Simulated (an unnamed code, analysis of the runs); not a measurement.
# Scatterers in a linear Hf chain, part 3 of 6

Which defect blocks the current most, and in which spin?

unnamed code; DFT PBE, plane waves, PAW; relaxation of a chain's period (the session's first sound run).

So far, absolute moment (μB): step 2 (relaxation of atoms and period) 0.169; step 3 (channels of the lead, other starting moments, k-mesh 1×1×31) 0.216.

**5. Transmission, 12 atoms, defect one Hf replaced by Sb**

This step: DFT PBE, plane waves, PAW; transmission of a junction in a chain (unnamed code).

The cell is now read as a scatterer between two semi-infinite leads, named by two sites one period apart. The scattering states in its self-consistent potential are matched to the leads' states at each energy. One point across is taken, as for a wire in vacuum.

File input.yaml:

```yaml
crystal:
  lattice:
    - [7.5, 0.0, 0.0]
    - [0.0, 7.5, 0.0]
    - [0.0, 0.0, 30.5549100335]
  atoms:
    - { symbol: Hf, position: [0.5, 0.5, 0.0], spin: 0.06 }
    - { symbol: Hf, position: [0.5, 0.5, 0.085100643], spin: 0.06 }
    - { symbol: Hf, position: [0.5, 0.5, 0.170201287], spin: 0.06 }
    - { symbol: Hf, position: [0.5, 0.5, 0.25530193], spin: 0.06 }
    - { symbol: Hf, position: [0.5, 0.5, 0.3371076843], spin: 0.08 }
    - { symbol: Hf, position: [0.5, 0.5, 0.4157711194], spin: 0.08 }
    - { symbol: Sb, position: [0.5, 0.5, 0.5] }
    - { symbol: Hf, position: [0.5, 0.5, 0.5842288806], spin: 0.08 }
    - { symbol: Hf, position: [0.5, 0.5, 0.6628923157], spin: 0.08 }
    - { symbol: Hf, position: [0.5, 0.5, 0.74469807], spin: 0.06 }
    - { symbol: Hf, position: [0.5, 0.5, 0.829798713], spin: 0.06 }
    - { symbol: Hf, position: [0.5, 0.5, 0.914899357], spin: 0.06 }
magnetization:
  spin_polarized: true
kpoints:
  mp_grid: { grid: [1, 1, 4] }
scf:
  occupations: { method: fermi_dirac, width: 0.05 }
hamiltonian:
  xc: pbe
output:
  transmission:
    e_range: [-2, 2]
    de: 0.035
    kmesh: [1, 1]
    reduced_basis: true
    leads: [[11, 0]]
  dos: { projected: true, e_range: [-4, 3] }
  write_potential: true
  write_density: true
  volumetric_format: npy
  elf: true
```

On the command line:

```bash
> dft run input.yaml --threads 4 --pin off --max-ram 8192MiB --backend cpu --events-out ev --progress --plain --runs-dir out
```

Numbers of over 12 decimals in the logs are rounded to 6 here.

Log:

```text
[...]
Crystal: 12 atoms, lattice volume = 1718.714 Å³
Basis set: ecut = 420 eV, 33703 PW (Γ)
Bands: 182, of which v1, the nominal top of the filled ones, is band 151 counted from 1 (150 counted from 0)
Symmetry: 16 space group operations
[...]
k-points: 3 of 4
[...]
Starting moments: Σ|m| = 0.74 μB on 11 of 12 sites
[...]
SCF iter   1: F=—  HF=-179371.319097 eV  |F-HF|=—  |Δ(HF+E_count)|=         —  Δρ=1.51e-2 (↑1.50e-2 ↓1.51e-2)  dr2=3.09e1  dr2_m=4.04e-3  M=0.182 μB ∫|m|=0.193 μB  β_m=0.30  ethr=3.10e-3  ⟨swp⟩=7.0  Hψ=3942  notcnv=0
[...]
SCF iter  25: F=-179372.749021 eV  HF=-179372.749021 eV  |F-HF|=1.46e-10  |Δ(HF+E_count)|=   1.83e-9  Δρ=1.68e-7 (↑1.42e-7 ↓1.68e-7)  dr2=1.23e-9  dr2_m=2.61e-10  M=3.350 μB ∫|m|=3.402 μB  ethr=3.21e-12  ⟨swp⟩=3.0  Hψ=3637  notcnv=0
SCF 1 converged in 25 iterations: F = -179372.749021 eV  dr2 = 1.23e-9
[...]
transmission: 78 of 468 steps passed
transmission: 117 of 468 steps passed
[...]
transmission: 468 of 468 steps passed
WARN: The output density's exchange-correlation potential varies sharply where the density is thin. Do not read a vacuum level from v_tot or v_xc, or from such a field of the output density. On a cell that repeats whose density bears no net charge and no dipole along the vacuum's axis use v_es (v_loc + v_h of the components); under efield.dipole_correction with no amplitude use v_es + v_field, which holds any externa [...]
SCF converged after 25 iterations
Magnetization: 3.3497 μB (152.1748 up, 148.8252 down)
Absolute magnetization: 3.4170 μB (∫|ρ↑−ρ↓|, with the PAW one-centre terms)
[...]
Per-site moments (μB) at R_I (Å): [(0.107273, 1.072600), (0.103782, 1.072600), (0.135411, 1.072600), (0.114421, 1.031072), (0.069517, 0.991466), (0.087272, 0.991466), (0.018622, 1.061612), (0.087272, 0.991466), (0.069517, 0.991466), (0.114421, 1.031072), (0.135411, 1.072600), (0.103782, 1.072600)]
Free energy (F): -179372.749021 eV
[...]
Internal energy: -179372.528144 eV  (E = F + TS)
E sigma→0 (E₀):  -179372.638582 eV
Entropy (-TS):   -0.220876 eV (-18.406 meV/atom)
Fermi energy:    0.173609 eV
[...]
--- Band table (eV; the first three rows and the last of 6) ---
  k-point 0 ↑: bands = [... 147 lower, -0.2420, -0.1372, -0.1372, 0.0593, 0.1051, 0.1718, 0.2973, 0.3325, ... 27 higher]
  k-point 1 ↑: bands = [... 147 lower, -0.0607, -0.0009, -0.0009, 0.0487, 0.1058, 0.1697, 0.3005, 0.3332, ... 27 higher]
  k-point 2 ↑: bands = [... 147 lower, 0.0353, 0.1065, 0.1109, 0.1109, 0.1217, 0.1677, 0.3037, 0.3340, ... 27 higher]
  k-point 2 ↓: bands = [... 147 lower, 0.2805, 0.2805, 0.2929, 0.3059, 0.3799, 0.4317, 0.4391, 0.4711, ... 27 higher]
--- Transmission ---
  basis      : 497 plane waves across, 39 finite elements along
  points     : 1, standing for a mesh of 1 x 1
[...]
crystal 0  : Hf1, at the sites [11, 0], period 2.6002 Å, over 18.20 Å; its Hamiltonian steps by up to 72.1 meV: too much for a lead, lay more layers or, if its atoms are ordered, name the step of that order
[...]
filled         : 35.3 meV under the level at which it is neutral
    channels       : 5.000000e0 up, 4.000000e0 down
[...]
junction   : crystal 0 to crystal 0, 0.60 to 28.56 Å
    transmission   : 1.538258e0 up, 1.720846e0 down
    error estimate : 6.454570e-4 up, 3.836389e-4 down from the reduction of the transverse basis, at the most 2.329620e-3 at -1.020000 eV
    conductance    : 2.2433e14 S/m² at 300 K (2.2445e14 on every other energy)
    error estimate : 0.1 % from the energy spacing and 0.0 % from band edges of the leads and from resonances (wavevectors taken as independent; lower de), 0.0 % from the reduction of the transverse basis, 9.2 % from the steps of its leads' Hamiltonians or their offsets (lay more layers), 1.4 % from the distance to neutral
    resistance     : 2.7441e-3 Ω µm² beyond half of each lead's own
```

Elapsed: 6.6 min, on 4 threads of Arm Neoverse N1, shared host; peak memory 5.5 GiB.

This step gave:

```
energy at zero smearing                                       : -179372.6386 eV
total moment                                                  : 3.350 μB
absolute moment                                               : 3.417 μB
transmission at the energy nearest the Fermi level, spin up   : 1.538
transmission at the energy nearest the Fermi level, spin down : 1.721
step of the lead's Hamiltonian                                : 72.1 meV
conductance of the junction                                   : 1.629 G₀
```

Transmission against energy, zero at the Fermi level:

| energy (eV) | spin up | spin down |
| --- | --- | --- |
| -2.000 | 0.833 | 0.878 |
| -1.790 | 0.847 | 0.828 |
| -1.615 | 0.843 | 0.747 |
| -1.405 | 1.38 | 0.599 |
| -1.195 | 1.74 | 1.77 |
| -0.985 | 2.80 | 1.89 |
| -0.810 | 2.61 | 2.44 |
| -0.705 | 2.52 | 2.58 |
| -0.600 | 2.43 | 2.40 |
| -0.390 | 2.23 | 1.87 |
| -0.215 | 1.95 | 1.69 |
| -0.005 | 1.54 | 1.72 |
| 0.205 | 1.24 | 1.79 |
| 0.415 | 1.12 | 1.63 |
| 0.590 | 1.11 | 1.30 |
| 0.800 | 0.942 | 0.941 |
| 1.010 | 0.606 | 0.757 |
| 1.185 | 0.455 | 0.595 |
| 1.395 | 0.475 | 0.465 |
| 1.605 | 0.891 | 0.361 |
| 1.745 | 0.881 | 0.982 |
| 1.815 | 0.870 | 0.936 |

Open channels of the lead against energy, zero at the Fermi level:

| energy (eV) | spin up | spin down |
| --- | --- | --- |
| -2.000 | 1 | 1 |
| -1.790 | 1 | 1 |
| -1.615 | 1 | 1 |
| -1.405 | 3 | 1 |
| -1.195 | 3 | 3 |
| -0.985 | 4 | 3 |
| -0.810 | 4 | 4 |
| -0.600 | 4 | 4 |
| -0.390 | 4 | 4 |
| -0.215 | 4 | 4 |
| -0.005 | 5 | 4 |
| 0.205 | 6 | 5 |
| 0.415 | 6 | 6 |
| 0.590 | 6 | 6 |
| 0.800 | 6 | 6 |
| 1.010 | 6 | 6 |
| 1.185 | 4 | 6 |
| 1.395 | 4 | 4 |
| 1.605 | 3 | 4 |
| 1.815 | 3 | 3 |

Projected DOS an atom over height of the atomic layer and energy from the Fermi level. Layers: Hf Hf Hf Hf Hf Hf Sb Hf Hf Hf Hf Hf (hydrogen named only where alone); broadened by a Gaussian of 0.15 eV, since few k-points sample the long cell.

Ten even steps from '_' (0.14 states/eV) to '@' (4.21 states/eV), each cell a mean:
```
==--**==--++__++--==**--
==++++++::**__**::++++++
##++**##..##..##..##**++
%%**%%**==%%..%%==**%%**
##@@**%%%%%%..%%%%%%**@@
**%%**%%****..****%%**%%
======++----::----++====
--------::::::::::------
==--++==----------==++--
==++++==--::--::--==++++
++**==--==--::--==--==**
--------**==--==**------
..__..::++++++++++::..__
________....::....______
________________________
________________________
________________________
________________________
________________________
________________________
......______..______....
........____..____......
```
Columns: height of the atomic layer (Å) from 0 to 28.0; rows upwards: energy from the Fermi level (eV) from -3.98 to 1.47.

Spin density in the ca plane at fractional y = 0.500, with atoms of Hf and Sb within 0.2 Å of it.

Ten even steps from '0' (-0.007 e/Å³) to '9' (0.056 e/Å³), each cell a mean:
```
11111111111111111111111111111111111111111111
11111111111111111111111111111111111111111111
11111111111111111111111111111111111111111111
11111111111111111111111111111111111111111111
11111211111111111111111111111111111111111111
22222322212222222222211111111111222222222212
43334543222333222344211111111112343222333222
54335873223464332355311111111112553233465322
44334564222453333334421111111124433333354322
13344377321140135756962111111259757641032122
34333365222341234534642111111236535532143222
54335873123564333345311111111112443333465321
44335763222344322344211111111112453223344322
33223432222222222233211111111112332222222222
22222222111111111222111111111111222111111111
11111111111111111111111111111111111111111111
11111111111111111111111111111111111111111111
11111111111111111111111111111111111111111111
11111111111111111111111111111111111111111111
11111111111111111111111111111111111111111111
```
Columns run along c (16.0 Å, from fractional 0.20 to 0.72 of the cell), rows up along a (7.5 Å). Atoms in or near the plane, at fractional coordinates: Hf at (0.26, 0.50), Hf at (0.34, 0.50), Hf at (0.42, 0.50), Sb at (0.50, 0.50), Hf at (0.58, 0.50), Hf at (0.66, 0.50).

ELF in the ca plane at fractional y = 0.500, with atoms of Hf and Sb within 0.2 Å of it. It is the smooth field of the valence electrons, not physical close to the nuclei.

Values, 11 rows by 16 columns, each cell a mean:
```
0.05 0.08 0.09 0.04 0.04 0.06 0.08 0.02 0.00 0.01 0.00 0.03 0.08 0.06 0.04 0.04
0.24 0.24 0.23 0.19 0.09 0.34 0.35 0.10 0.11 0.17 0.11 0.10 0.36 0.33 0.09 0.20
0.50 0.38 0.33 0.47 0.14 0.61 0.45 0.17 0.42 0.54 0.41 0.17 0.47 0.59 0.14 0.49
0.46 0.28 0.23 0.48 0.14 0.49 0.27 0.18 0.60 0.57 0.59 0.17 0.28 0.48 0.14 0.49
0.38 0.52 0.59 0.38 0.69 0.39 0.57 0.51 0.44 0.19 0.44 0.53 0.55 0.40 0.69 0.37
0.40 0.64 0.72 0.38 0.81 0.41 0.71 0.64 0.34 0.02 0.34 0.66 0.69 0.43 0.81 0.36
0.38 0.41 0.45 0.39 0.52 0.39 0.44 0.40 0.50 0.31 0.50 0.41 0.43 0.39 0.52 0.39
0.50 0.31 0.25 0.51 0.12 0.56 0.31 0.16 0.58 0.62 0.57 0.16 0.33 0.54 0.11 0.52
0.45 0.37 0.32 0.40 0.14 0.57 0.46 0.15 0.32 0.44 0.32 0.15 0.48 0.55 0.14 0.42
0.16 0.19 0.18 0.13 0.08 0.24 0.26 0.07 0.06 0.09 0.06 0.08 0.27 0.23 0.07 0.13
0.04 0.06 0.07 0.03 0.04 0.03 0.04 0.01 0.00 0.00 0.00 0.01 0.04 0.03 0.04 0.03
```
Columns run along c (16.0 Å, from fractional 0.20 to 0.72 of the cell), rows up along a (7.5 Å). Atoms in or near the plane, at fractional coordinates: Hf at (0.26, 0.50), Hf at (0.34, 0.50), Hf at (0.42, 0.50), Sb at (0.50, 0.50), Hf at (0.58, 0.50), Hf at (0.66, 0.50).

Valence density in the ca plane at fractional y = 0.500, with atoms of Hf and Sb within 0.2 Å of it. It is the smooth field of the valence electrons, not physical close to the nuclei.

Ten steps, logarithmic in the rise over the least value, from '0' (0 e/Å³) to '9' (32 e/Å³), each cell a mean:
```
00000000000000000000000000000000000000000000
00000000000000000000000000000000000000000000
00000000000000000000000000000000000000000000
00000000000000000000000000000000000000000000
00000000000000000000000000000000000000000000
00000000000000000000000000000000000000000000
00001110000111000011000011110000111000111000
21113442112343211244211123321112443112343211
42136875224787422578631236642125776323687422
62248996325898523799742258863237997425899622
52247985225898523689732247752236897324798522
31124653113565312466421124432114664212565311
11011221111122111122110111211001221111122111
00000000000000000000000000000000000000000000
00000000000000000000000000000000000000000000
00000000000000000000000000000000000000000000
00000000000000000000000000000000000000000000
00000000000000000000000000000000000000000000
00000000000000000000000000000000000000000000
00000000000000000000000000000000000000000000
```
Columns run along c (16.0 Å, from fractional 0.20 to 0.72 of the cell), rows up along a (7.5 Å). Atoms in or near the plane, at fractional coordinates: Hf at (0.26, 0.50), Hf at (0.34, 0.50), Hf at (0.42, 0.50), Sb at (0.50, 0.50), Hf at (0.58, 0.50), Hf at (0.66, 0.50).

By hand: the program gives 2.2433 × 10^14 S/m² over the cell's cross-section of 56.25 Å² = 5.625 × 10^-19 m², so one cell conducts 1.262 × 10^-4 S. Divided by G0 = 2e²/h = 7.748 × 10^-5 S this is 1.63 G0, a resistance of 7.92 kΩ.

The conductance is 1.63 G₀, with 5 spin-up and 4 spin-down channels open in the lead. The lead's Hamiltonian steps by 72.1 meV, which the program calls too much for a lead. The largest term of the program's error estimate is 9 %.

**6. Landauer integrals, 12 atoms**

This step: Landauer integrals over the computed T(E), interpolated linearly between its energies (analysis of the runs above).

Conductance and thermopower are moments of T(E) over the thermal window; sliding the window along E stands for a gate that leaves T(E) rigid.

Numbers from this step:

- conductance at 300 K, interpolated from T(E): 1.629 G₀
- thermopower at 300 K: 2.990 μV/K
- Lorenz number over L0: 1.003
- spin polarisation of the transmission: -5.948 %

T(E) held rigid; rough near sharp steps of T(E). The conductance at 300 K by shift of the leads' level:

| shift of the leads' level (eV) | conductance at 300 K (G₀) |
| --- | --- |
| -1.65 | 0.805 |
| -1.55 | 0.765 |
| -1.40 | 0.944 |
| -1.30 | 1.24 |
| -1.20 | 1.70 |
| -1.10 | 1.90 |
| -0.95 | 2.32 |
| -0.85 | 2.46 |
| -0.75 | 2.54 |
| -0.65 | 2.48 |
| -0.50 | 2.24 |
| -0.40 | 2.07 |
| -0.30 | 1.93 |
| -0.15 | 1.75 |
| -0.05 | 1.66 |
| 0.05 | 1.60 |
| 0.15 | 1.55 |
| 0.30 | 1.47 |
| 0.40 | 1.39 |
| 0.50 | 1.30 |
| 0.65 | 1.14 |
| 0.75 | 1.01 |
| 0.85 | 0.867 |
| 0.95 | 0.740 |
| 1.10 | 0.622 |
| 1.20 | 0.516 |
| 1.30 | 0.471 |
| 1.40 | 0.473 |
| 1.55 | 0.533 |
| 1.65 | 0.648 |

T(E) held rigid; rough near sharp steps of T(E). Table of thermopower at 300 K by shift of the leads' level:

| shift of the leads' level (eV) | thermopower at 300 K (μV/K) |
| --- | --- |
| -1.65 | 2.93 |
| -1.55 | 3.43 |
| -1.45 | -18.1 |
| -1.40 | -23.8 |
| -1.30 | -24.2 |
| -1.20 | -13.6 |
| -1.10 | -8.34 |
| -1.05 | -12.2 |
| -0.95 | -4.77 |
| -0.85 | -4.06 |
| -0.75 | -0.285 |
| -0.65 | 3.57 |
| -0.60 | 4.79 |
| -0.50 | 5.73 |
| -0.40 | 5.48 |
| -0.30 | 4.98 |
| -0.20 | 4.46 |
| -0.15 | 4.16 |
| -0.05 | 3.40 |
| 0.05 | 2.65 |
| 0.15 | 2.28 |
| 0.20 | 2.17 |
| 0.30 | 3.39 |
| 0.40 | 4.67 |
| 0.50 | 5.62 |
| 0.60 | 6.68 |
| 0.65 | 7.46 |
| 0.75 | 9.87 |
| 0.85 | 12.0 |
| 0.95 | 10.1 |
| 1.05 | 7.78 |
| 1.10 | 12.5 |
| 1.20 | 11.2 |
| 1.30 | 2.21 |
| 1.40 | -1.87 |
| 1.45 | -3.94 |
| 1.55 | -12.3 |
| 1.65 | -21.0 |

The two levels move by half the bias each and T(E) is held rigid. The current from the zero-bias T(E) by bias:

| bias (V) | current from the zero-bias T(E) (μA) |
| --- | --- |
| 0.000 | 0 |
| 0.100 | 12.6 |
| 0.200 | 25.3 |
| 0.300 | 38.0 |
| 0.400 | 50.9 |
| 0.500 | 63.8 |
| 0.600 | 76.9 |
| 0.700 | 90.1 |
| 0.800 | 103 |
| 0.900 | 117 |
| 1.000 | 131 |
| 1.100 | 144 |
| 1.200 | 158 |
| 1.300 | 172 |
| 1.400 | 186 |
| 1.500 | 200 |
| 1.600 | 214 |
| 1.700 | 227 |
| 1.800 | 239 |
| 1.900 | 252 |
| 2.000 | 263 |

By hand, Mott's formula: S = −(π²k²T/3e) d ln T/dE, and π²k²T/3e = 7.33 μV/K × eV at 300 K. The computed T is 3.36 at -0.075 eV and 3.18 at +0.065 eV (both spins added), so d ln T/dE ≈ -0.409 per eV and S ≈ 3.00 μV/K, against 2.99 from the integrals.

The thermopower is 2.99 μV/K. The Lorenz ratio is 1.00, where the Wiedemann-Franz law gives 1. Moving the level by up to 0.1 eV either way gives 2.4 to 3.8 μV/K.

[end of part 3 of 6]

[Logs are printed without paths, hosts, clocks, repeated set-up lines and the standing remarks that a program may print on its own settings, such as how far it seeks lower states.]

[Hosts, paths, dates, database ids (printed as entryN), source tags and the programs' standing remarks are cut or masked in the printed files.]
